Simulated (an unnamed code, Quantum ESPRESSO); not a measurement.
# Work-function anisotropy of W, part 4 of 7

Which face of W holds its electrons most tightly, and does packing explain the order?

Quantum ESPRESSO 7.5; plane-wave DFT, PBE, GBRV ultrasoft pseudopotentials; geometry and cross-check by the unnamed code with PAW datasets.

So far. Step 6 (Electrostatic potential of (110)): On (110) the work function under PBEsol lies +0.11 eV from PBE's. Step 7 (Geometry from the unnamed code of (100)): The relaxation lowers the energy by 42 meV an atom. Held were the atoms numbered 3; the forces quoted are those on the free ones.

## (8) Ground state of (100), PBE

Level of this step: plane-wave DFT, PBE, GBRV ultrasoft pseudopotentials (Quantum ESPRESSO 7.5).

File 100.pbe.in:

```
&control
  prefix = '100.pbe'
  outdir = './out'
  pseudo_dir = './pseudo'
  calculation = 'scf'
  tprnfor = .true.
/
&system
  ibrav = 0
  nat = 5
  ntyp = 1
  ecutwfc = 40
  ecutrho = 200
  occupations = 'smearing'
  smearing = 'mv'
  degauss = 0.02
/
&electrons
  conv_thr = 1e-07
  mixing_beta = 0.4
  electron_maxstep = 120
  mixing_mode = 'local-TF'
/
ATOMIC_SPECIES
  W   183.8400  w_pbe_v1.2.uspp.F.UPF
CELL_PARAMETERS angstrom
  3.16000000000000 0.00000000000000 0.00000000000000
  0.00000000000000 3.16000000000000 0.00000000000000
  0.00000000000000 0.00000000000000 22.32000000000000
ATOMIC_POSITIONS crystal
  W   -0.000000000000 0.000000000000 0.362718284780
  W   0.500000000000 0.500000000000 0.427280965382
  W   0.000000000000 0.000000000000 0.500000000000
  W   0.500000000000 0.500000000000 0.572719046998
  W   -0.000000000000 0.000000000000 0.637281731973
K_POINTS automatic
  10 10 1 0 0 0
```

Command:

```console
OMP_NUM_THREADS=1 mpirun -n 4 pw.x -nk 4 -in 100.pbe.in > 100.pbe.out
```

What it wrote:

```text
[banner, memory and clock lines left out]
Program PWSCF v.7.5 starts

          URL

     Message from routine setup:
     using ibrav=0 with symmetry is DISCOURAGED, use correct ibrav instead

     G-vector sticks info

     bravais-lattice index     =            0
     lattice parameter (alat)  =       5.9715  a.u.
     unit-cell volume          =    1504.0593 (a.u.)^3
     number of atoms/cell      =            5
     number of atomic types    =            1
     number of electrons       =        70.00
     number of Kohn-Sham states=           42
     kinetic-energy cutoff     =      40.0000  Ry
     charge density cutoff     =     200.0000  Ry
     scf convergence threshold =      1.0E-07
     mixing beta               =       0.4000
     number of iterations used =            8  local-TF  mixing
     Exchange-correlation= SLA  PW   PBE  PBE
                           (   1   4   3   4   0   0   0)

     celldm(1)=   5.971535  celldm(2)=   0.000000  celldm(3)=   0.000000
     celldm(4)=   0.000000  celldm(5)=   0.000000  celldm(6)=   0.000000

     crystal axes: (cart. coord. in units of alat)
               a(1) = (   1.000000   0.000000   0.000000 )
               a(2) = (   0.000000   1.000000   0.000000 )
               a(3) = (   0.000000   0.000000   7.063291 )

     reciprocal axes: (cart. coord. in units 2 pi/alat)
               b(1) = (  1.000000  0.000000  0.000000 )
               b(2) = (  0.000000  1.000000  0.000000 )
               b(3) = (  0.000000  0.000000  0.141577 )

     PseudoPot. # 1 for W  read from file:
     ./pseudo/w_pbe_v1.2.uspp.F.UPF
     Pseudo is Ultrasoft + core correction, Zval = 14.0
     Generated by new atomic code, or converted to UPF format
     Using radial grid of  923 points,  8 beta functions with:
                l(1) =   0
                l(2) =   0
                l(3) =   0
                l(4) =   1
                l(5) =   1
                l(6) =   2
                l(7) =   2
                l(8) =   3
     Q(r) pseudized with  6 coefficients,  rinner =    1.350   1.350   1.350
                                                       1.350   1.350   1.350
                                                       1.350

     atomic species   valence    mass     pseudopotential
     W                14.00   183.84000     W ( 1.00)

     16 Sym. Ops., with inversion, found

   Cartesian axes

     site n.     atom                  positions (alat units)
         1        W      tau(   1) = (   0.0000000   0.0000000   2.5619848  )
         2        W      tau(   2) = (   0.5000000   0.5000000   3.0180099  )
         3        W      tau(   3) = (   0.0000000   0.0000000   3.5316456  )
         4        W      tau(   4) = (   0.5000000   0.5000000   4.0452814  )
         5        W      tau(   5) = (   0.0000000   0.0000000   4.5013064  )

     number of k points=    21  Marzari-Vanderbilt smearing, width (Ry)=  0.0200
                       cart. coord. in units 2pi/alat
        k(    1) = (   0.0000000   0.0000000   0.0000000), wk =   0.0200000
        k(    2) = (   0.0000000   0.1000000   0.0000000), wk =   0.0800000
        k(    3) = (   0.0000000   0.2000000   0.0000000), wk =   0.0800000
        k(    4) = (   0.0000000   0.3000000   0.0000000), wk =   0.0800000
        k(    5) = (   0.0000000   0.4000000   0.0000000), wk =   0.0800000
        k(    6) = (   0.0000000  -0.5000000   0.0000000), wk =   0.0400000
        k(    7) = (   0.1000000   0.1000000   0.0000000), wk =   0.0800000
        k(    8) = (   0.1000000   0.2000000   0.0000000), wk =   0.1600000
        k(    9) = (   0.1000000   0.3000000   0.0000000), wk =   0.1600000
        k(   10) = (   0.1000000   0.4000000   0.0000000), wk =   0.1600000
        k(   11) = (   0.1000000  -0.5000000   0.0000000), wk =   0.0800000
        k(   12) = (   0.2000000   0.2000000   0.0000000), wk =   0.0800000
        k(   13) = (   0.2000000   0.3000000   0.0000000), wk =   0.1600000
        k(   14) = (   0.2000000   0.4000000   0.0000000), wk =   0.1600000
        k(   15) = (   0.2000000  -0.5000000   0.0000000), wk =   0.0800000
        k(   16) = (   0.3000000   0.3000000   0.0000000), wk =   0.0800000
        k(   17) = (   0.3000000   0.4000000   0.0000000), wk =   0.1600000
        k(   18) = (   0.3000000  -0.5000000   0.0000000), wk =   0.0800000
        k(   19) = (   0.4000000   0.4000000   0.0000000), wk =   0.0800000
        k(   20) = (   0.4000000  -0.5000000   0.0000000), wk =   0.0800000
        k(   21) = (  -0.5000000  -0.5000000   0.0000000), wk =   0.0200000

     Dense  grid:    71885 G-vectors     FFT dimensions: (  27,  27, 192)

     Smooth grid:    51073 G-vectors     FFT dimensions: (  25,  25, 180)

     Initial potential from superposition of free atoms

     starting charge      69.4983, renormalised to      70.0000

     negative rho (up, down):  3.236E-01 0.000E+00
     Starting wfcs are   65 randomized atomic wfcs

     Self-consistent Calculation

     iteration #  1     ecut=    40.00 Ry     beta= 0.40
     Davidson diagonalization with overlap
     ethr =  1.00E-02,  avg # of iterations =  2.0

     negative rho (up, down):  3.227E-01 0.000E+00

     total energy              =    -795.40474568 Ry
     estimated scf accuracy    <       1.68811026 Ry

     iteration #  2     ecut=    40.00 Ry     beta= 0.40
     Davidson diagonalization with overlap
     ethr =  2.41E-03,  avg # of iterations =  1.0

     negative rho (up, down):  3.254E-01 0.000E+00

     total energy              =    -795.22857998 Ry
     estimated scf accuracy    <       0.82799549 Ry

     iteration #  3     ecut=    40.00 Ry     beta= 0.40
     Davidson diagonalization with overlap
     ethr =  1.18E-03,  avg # of iterations =  2.4

     negative rho (up, down):  3.306E-01 0.000E+00

     total energy              =    -795.30558018 Ry
     estimated scf accuracy    <       0.08151271 Ry

     iteration #  4     ecut=    40.00 Ry     beta= 0.40
     Davidson diagonalization with overlap
     ethr =  1.16E-04,  avg # of iterations =  2.5

     negative rho (up, down):  3.364E-01 0.000E+00

     total energy              =    -795.30284102 Ry
     estimated scf accuracy    <       0.09451113 Ry

     iteration #  5     ecut=    40.00 Ry     beta= 0.40
     Davidson diagonalization with overlap
     ethr =  1.16E-04,  avg # of iterations =  4.8

     negative rho (up, down):  3.308E-01 0.000E+00

     total energy              =    -795.31125782 Ry
     estimated scf accuracy    <       0.01179885 Ry

[...]
-32.2451 -32.2234 -32.1726 -32.1571  -2.9782  -1.2623   0.3228   0.4192
     0.8721   1.1841   1.5615   2.8496   3.6434   3.8006   3.9835   4.6176
     4.7598   4.9835   5.1987   5.2348   5.5965   6.2369   6.4373   6.4417
     6.8777   7.7709

          k = 0.1000 0.2000 0.0000 (  6402 PWs)   bands (ev):

   -68.7097 -68.4901 -68.4852 -68.3476 -68.3436 -33.2666 -33.2067 -33.0848
   -32.9817 -32.9261 -32.8833 -32.8051 -32.6871 -32.6709 -32.3748 -32.3363
   -32.2566 -32.2557 -32.1812 -32.1666  -2.3569  -0.8192   0.6027   0.8268
     1.0707   1.2149   2.0932   2.9478   3.1001   3.5072   3.6053   3.8864
     4.6093   4.9257   4.9787   5.4733   5.9884   6.2781   6.4330   6.8730
     6.9991   7.5997

          k = 0.1000 0.3000 0.0000 (  6382 PWs)   bands (ev):

   -68.7015 -68.4718 -68.4698 -68.3604 -68.3592 -33.3599 -33.2832 -33.1139
   -32.9945 -32.9668 -32.8338 -32.7952 -32.6843 -32.6360 -32.4139 -32.3708
   -32.3025 -32.2369 -32.1981 -32.1739  -1.4664  -0.3962   0.5698   1.1505
     1.1890   1.5610   2.5520   2.9130   3.0487   3.2449   3.6541   4.0483
     4.1472   4.6544   4.9086   5.5001   6.0319   6.5960   6.7049   6.8563
     7.3103   7.3602

          k = 0.1000 0.4000 0.0000 (  6408 PWs)   bands (ev):

   -68.6948 -68.4526 -68.4523 -68.3768 -68.3751 -33.4305 -33.3338 -33.1849
   -33.0298 -32.9500 -32.8085 -32.7726 -32.6478 -32.5831 -32.4602 -32.4476
   -32.2984 -32.2797 -32.1966 -32.1680  -0.5628  -0.2589   0.4124   1.2227
     1.3377   2.0213   2.3126   2.6135   3.0785   3.4572   3.6172   4.1834
     4.4267   5.0782   5.1901   5.4985   5.9764   6.6139   6.9703   7.0254
     7.4967   7.5167

          k = 0.1000-0.5000 0.0000 (  6408 PWs)   bands (ev):

   -68.6923 -68.4428 -68.4427 -68.3864 -68.3832 -33.4557 -33.3518 -33.2116
   -33.0485 -32.9513 -32.8082 -32.7501 -32.5697 -32.5431 -32.5415 -32.4900
   -32.3257 -32.2542 -32.2165 -32.1590  -0.2590  -0.1433   0.4089   1.1880
     1.2763   2.2245   2.4119   2.5844   2.8150   3.2969   3.8154   3.9441
     4.8229   5.1958   5.5672   5.6521   5.9565   6.7574   7.0832   7.1325
     7.4955   7.6790

          k = 0.2000 0.2000 0.0000 (  6437 PWs)   bands (ev):

   -68.7043 -68.4792 -68.4761 -68.3540 -68.3515 -33.2650 -33.2018 -33.1647
   -32.9764 -32.9692 -32.9655 -32.7434 -32.7238 -32.6726 -32.4218 -32.3657
   -32.2429 -32.2273 -32.2135 -32.1654  -1.7885  -0.2862   1.0493   1.2756
     1.3212   1.7880   1.9339   2.6663   2.8255   3.0520   3.0912   3.6601
     4.0661   5.1322   5.1362   5.2976   5.5930   6.2859   6.6803   7.2950
     7.4908   7.5694

          k = 0.2000 0.3000 0.0000 (  6420 PWs)   bands (ev):

   -68.6975 -68.4637 -68.4625 -68.3639 -68.3636 -33.3135 -33.2700 -33.1647
   -33.0392 -33.0138 -32.9273 -32.7853 -32.6861 -32.6810 -32.4461 -32.3892
   -32.2654 -32.2167 -32.2156 -32.1867  -1.0013   0.2466   1.1527   1.4630
     1.6749   1.8219   2.2528   2.6374   2.8081   2.8351   3.2277   3.4429
     3.8009   5.0262   5.1225   5.2020   5.6771   6.4563   6.8637   7.2848
     7.7716   7.8035

          k = 0.2000 0.4000 0.0000 (  6424 PWs)   bands (ev):

   -68.6921 -68.4481 -68.4479 -68.3770 -68.3750 -33.3735 -33.3046 -33.2195
   -33.0694 -33.0513 -32.8264 -32.8262 -32.6846 -32.6436 -32.4975 -32.4162
   -32.2501 -32.2293 -32.2207 -32.2145  -0.2147   0.3983   0.9208   1.3540
     1.5806   2.0791   2.3048   2.5102   2.9156   3.0291   3.1210   3.9828
     4.4299   4.8883   5.3714   5.5842   5.6039   6.8278   7.0789   7.1540
     7.6502   7.6887

          k = 0.2000-0.5000 0.0000 (  6480 PWs)   bands (ev):

   -68.6900 -68.4406 -68.4405 -68.3840 -68.3809 -33.3983 -33.3021 -33.2646
   -33.0785 -33.0684 -32.8364 -32.7599 -32.6489 -32.6304 -32.6010 -32.3902
   -32.2575 -32.2410 -32.2264 -32.2153   0.2527   0.3866   0.6880   1.2009
     1.5386   2.2223   2.2958   2.4329   2.7327   3.1280   3.4456   4.2070
     4.4829   5.1754   5.4963   5.6260   5.9679   6.9813   7.0065   7.3418
     7.5618   7.6905

          k = 0.3000 0.3000 0.0000 (  6472 PWs)   bands (ev):

   -68.6926 -68.4527 -68.4523 -68.3704 -68.3693 -33.3160 -33.2810 -33.1787
   -33.1061 -33.0715 -32.9417 -32.7883 -32.7420 -32.6984 -32.4363 -32.4148
   -32.2672 -32.2453 -32.2289 -32.1747  -0.4629   1.0125   1.1553   1.6712
     1.7235   2.2821   2.5676   2.6713   2.6719   2.7588   2.8539   3.1713
     3.5874   5.0771   5.3924   5.4227   5.4271   6.6028   6.9417   7.6860
     7.9884   8.0502

          k = 0.3000 0.4000 0.0000 (  6467 PWs)   bands (ev):

   -68.6887 -68.4423 -68.4423 -68.3776 -68.3751 -33.3532 -33.2987 -33.2675
   -33.1034 -33.0854 -32.8864 -32.8304 -32.7236 -32.7015 -32.5296 -32.3955
   -32.2649 -32.2590 -32.2281 -32.1912  -0.0501   0.7624   1.2282   1.5698
     1.7623   2.3991   2.4349   2.6244   2.8328   2.8486   3.3759   3.4247
     3.9483   5.2214   5.4677   5.8795   6.0299   6.8983   7.1689   7.5679
     7.9838   8.1848

          k = 0.3000-0.5000 0.0000 (  6488 PWs)   bands (ev):

   -68.6872 -68.4378 -68.4377 -68.3811 -68.3779 -33.3450 -33.3299 -33.3157
   -33.1141 -33.0743 -32.8448 -32.8331 -32.7076 -32.6998 -32.5949 -32.3998
   -32.2542 -32.2462 -32.2352 -32.2123   0.1698   0.5143   1.1960   1.4802
     1.7631   2.2743   2.4426   2.4968   2.9123   3.2342   3.3010   3.7576
     4.3089   5.1709   5.5446   6.3020   6.5376   7.0582   7.3055   7.5776
     7.9383   8.0959

          k = 0.4000 0.4000 0.0000 (  6484 PWs)   bands (ev):

   -68.6859 -68.4375 -68.4374 -68.3783 -68.3753 -33.4070 -33.3589 -33.2409
   -33.1527 -32.9982 -32.9246 -32.8393 -32.7565 -32.7033 -32.5476 -32.4750
   -32.2865 -32.2483 -32.2289 -32.1819  -0.0665   0.3809   1.4174   1.7692
     2.0587   2.1388   2.5520   2.7366   2.8625   3.0788   3.4150   3.6273
     3.9454   6.1140   6.3591   6.3648   6.3729   7.1820   7.3148   7.8239
     8.2257   8.4508

          k = 0.4000-0.5000 0.0000 (  6480 PWs)   bands (ev):

   -68.6849 -68.4356 -68.4355 -68.3787 -68.3755 -33.4146 -33.4093 -33.2295
   -33.1632 -32.9502 -32.9345 -32.8512 -32.7495 -32.7021 -32.5567 -32.5303
   -32.2802 -32.2717 -32.2025 -32.1906  -0.0737   0.2170   1.4209   1.6813
     2.1205   2.3705   2.3736   2.4653   2.9370   3.2463   3.3121   4.0649
     4.1749   6.4072   6.5125   6.8926   7.2407   7.2841   7.4023   7.9539
     8.1698   8.4503

          k =-0.5000-0.5000 0.0000 (  6440 PWs)   bands (ev):

   -68.6840 -68.4347 -68.4346 -68.3778 -68.3746 -33.4416 -33.4416 -33.1837
   -33.1837 -32.9850 -32.8584 -32.8584 -32.7571 -32.7005 -32.6236 -32.5319
   -32.2933 -32.2933 -32.1838 -32.1838  -0.1708   0.0989   1.4265   1.9434
     1.9434   2.0562   2.5429   2.5429   2.9784   3.2040   3.2040   4.4301
     4.4301   7.1786   7.1786   7.2714   7.4279   7.8052   7.8052   8.0668
     8.2133   8.5241

     the Fermi energy is     5.4482 ev

!    total energy              =    -795.31111455 Ry
     estimated scf accuracy    <       0.00000003 Ry
     smearing contrib. (-TS)   =      -0.00017768 Ry
     internal energy E=F+TS    =    -795.31093687 Ry

     The total energy is F=E-TS. E is the sum of the following terms:
     one-electron contribution =   -5270.03400978 Ry
     hartree contribution      =    2633.75783739 Ry
     xc contribution           =    -205.93515800 Ry
     ewald contribution        =    2046.90039352 Ry

     convergence has been achieved in  16 iterations

     negative rho (up, down):  3.343E-01 0.000E+00

     Forces acting on atoms (cartesian axes, Ry/au):

     atom    1 type  1   force =     0.00000000    0.00000000   -0.00132694
     atom    2 type  1   force =     0.00000000    0.00000000    0.00050290
     atom    3 type  1   force =     0.00000000    0.00000000    0.00000000
     atom    4 type  1   force =     0.00000000    0.00000000   -0.00050290
     atom    5 type  1   force =     0.00000000    0.00000000    0.00132694

     Total force =     0.002007     Total SCF correction =     0.000338
     SCF correction compared to forces is large: reduce conv_thr to get better values

     XML data file, charge density, pseudopotentials, collected wavefunctions

```

This step gave:

* free energy: -10820.7590 eV
* Fermi energy: 5.448 eV

## (9) Potential by pp.x of (100)

File 100.pbe.pot.in:

```
&inputpp
  prefix = '100.pbe'
  outdir = './out'
  filplot = '100.pbe.pot.dat'
  plot_num = 11
/
```

Command:

```console
OMP_NUM_THREADS=1 mpirun -n 4 pp.x -in 100.pbe.pot.in > 100.pbe.pot.out
```

What it wrote:

```text
[banner, memory and clock lines left out]
Program POST-PROC v.7.5 starts

          URL

     ./out/100.pbe.save/

     IMPORTANT: XC functional enforced from input :
     Exchange-correlation= PBE
                           (   1   4   3   4   0   0   0)
     Any further DFT definition will be discarded
     Please, verify this is what you really want

     negative rho (up, down):  3.343E-01 0.000E+00

     Calling punch_plot, plot_num =  11
     Writing data to file  100.pbe.pot.dat
     Message from routine chdens:
     namelist plot not found or invalid, exiting
```

This step gave:

* work function of the upper face: 4.161 eV
* slope of the potential above: 0.001006 eV/Å
* upper vacuum line continued to the top atoms, over the Fermi level: 4.156 eV
* work function of the lower face: 4.161 eV
* slope of the potential below: -7.45e-4 eV/Å
* lower vacuum line continued to the bottom atoms, over the Fermi level: 4.157 eV

Electrostatic potential energy of an electron; zero at the Fermi level. Potential energy, planar mean against z:

z (Å), potential energy, planar mean (eV) and a bar from the least value:
```
        0        4.2 ##############################
        1        4.2 ##############################
        2        4.2 ##############################
        3        4.2 ##############################
        4        4.2 ##############################
        5        4.1 ##############################
        6        3.7 #############################
        7        0.4 ######################
        8      -10.1 #
        9      -10.0 #
       10       -9.1 ###
       11      -10.4 #
       12       -8.0 #####
       13      -10.7 
       14      -10.5 #
       15       -3.2 ###############
       16        3.3 ############################
       17        4.1 ##############################
       18        4.2 ##############################
       19        4.2 ##############################
       20        4.2 ##############################
       21        4.2 ##############################
       22        4.2 ##############################
```

## (10) Ground state of (100), PBEsol

Level of this step: plane-wave DFT, PBEsol, GBRV ultrasoft pseudopotentials (Quantum ESPRESSO 7.5).

100.pbesol.in, as its differences from the input of step 8:

```diff
@@ -1,3 +1,3 @@
 &control
-  prefix = '100.pbe'
+  prefix = '100.pbesol'
   outdir = './out'
@@ -24,3 +24,3 @@
 ATOMIC_SPECIES
-  W   183.8400  w_pbe_v1.2.uspp.F.UPF
+  W   183.8400  w_pbesol_v1.2.uspp.F.UPF
 CELL_PARAMETERS angstrom
```

Command:

```console
OMP_NUM_THREADS=1 mpirun -n 4 pw.x -nk 4 -in 100.pbesol.in > 100.pbesol.out
```

What it wrote:

```text
[banner, memory and clock lines left out]
Program PWSCF v.7.5 starts
[...]
Message from routine setup:
[...]
number of electrons       =        70.00
     number of Kohn-Sham states=           42
     kinetic-energy cutoff     =      40.0000  Ry
     charge density cutoff     =     200.0000  Ry
[...]
number of k points=    21  Marzari-Vanderbilt smearing, width (Ry)=  0.0200
[...]
Dense  grid:    71885 G-vectors     FFT dimensions: (  27,  27, 192)
[...]
negative rho (up, down):  3.192E-01 0.000E+00
     Starting wfcs are   65 randomized atomic wfcs
[...]
negative rho (up, down):  3.180E-01 0.000E+00
[...]
estimated scf accuracy    <       1.65907914 Ry
[...]
negative rho (up, down):  3.203E-01 0.000E+00
[...]
estimated scf accuracy    <       0.81226701 Ry
[...]
negative rho (up, down):  3.255E-01 0.000E+00
[...]
estimated scf accuracy    <       0.08203672 Ry
[...]
negative rho (up, down):  3.310E-01 0.000E+00
[...]
estimated scf accuracy    <       0.09502753 Ry
[...]
negative rho (up, down):  3.258E-01 0.000E+00
[...]
estimated scf accuracy    <       0.01048462 Ry
[...]
negative rho (up, down):  3.289E-01 0.000E+00
[...]
estimated scf accuracy    <       0.03037108 Ry
[...]
negative rho (up, down):  3.293E-01 0.000E+00
[...]
estimated scf accuracy    <       0.02072327 Ry
[...]
negative rho (up, down):  3.267E-01 0.000E+00
[...]
estimated scf accuracy    <       0.01083309 Ry
[...]
negative rho (up, down):  3.281E-01 0.000E+00
[...]
estimated scf accuracy    <       0.00269416 Ry
[...]
negative rho (up, down):  3.305E-01 0.000E+00
[...]
estimated scf accuracy    <       0.00067479 Ry
[...]
negative rho (up, down):  3.292E-01 0.000E+00
[...]
estimated scf accuracy    <       0.00026743 Ry
[...]
negative rho (up, down):  3.293E-01 0.000E+00
[...]
estimated scf accuracy    <       0.00010537 Ry
[...]
negative rho (up, down):  3.292E-01 0.000E+00
[...]
estimated scf accuracy    <       0.00002028 Ry
[...]
negative rho (up, down):  3.292E-01 0.000E+00
[...]
estimated scf accuracy    <       0.00000215 Ry
[...]
negative rho (up, down):  3.292E-01 0.000E+00
[...]
estimated scf accuracy    <       0.00000067 Ry
[...]
negative rho (up, down):  3.292E-01 0.000E+00
[...]
the Fermi energy is     5.3205 ev
!    total energy              =    -794.79802649 Ry
     estimated scf accuracy    <       0.00000005 Ry
     smearing contrib. (-TS)   =      -0.00017397 Ry
     internal energy E=F+TS    =    -794.79785251 Ry
[...]
one-electron contribution =   -5270.91548101 Ry
     hartree contribution      =    2633.93690190 Ry
     xc contribution           =    -204.71966693 Ry
     ewald contribution        =    2046.90039352 Ry
     convergence has been achieved in  16 iterations
     negative rho (up, down):  3.292E-01 0.000E+00
[...]
Total force =     0.028140     Total SCF correction =     0.000540
[...]
```

Numbers from this step:

```
free energy  : -10813.7780 eV
Fermi energy : 5.321 eV
```

[end of part 4 of 7]

[Logs are printed without paths, hosts, clocks, repeated set-up lines and the standing remarks that a program may print on its own settings, such as how far it seeks lower states.]

[Hosts, paths, dates, database ids (printed as entryN), source tags and the programs' standing remarks are cut or masked in the printed files.]

[Maps of the electrostatic potential energy from the unnamed code leave out the sawtooth potential of an applied field or a dipole correction, so their vacuum need not be flat; planar profiles and work functions include it.]
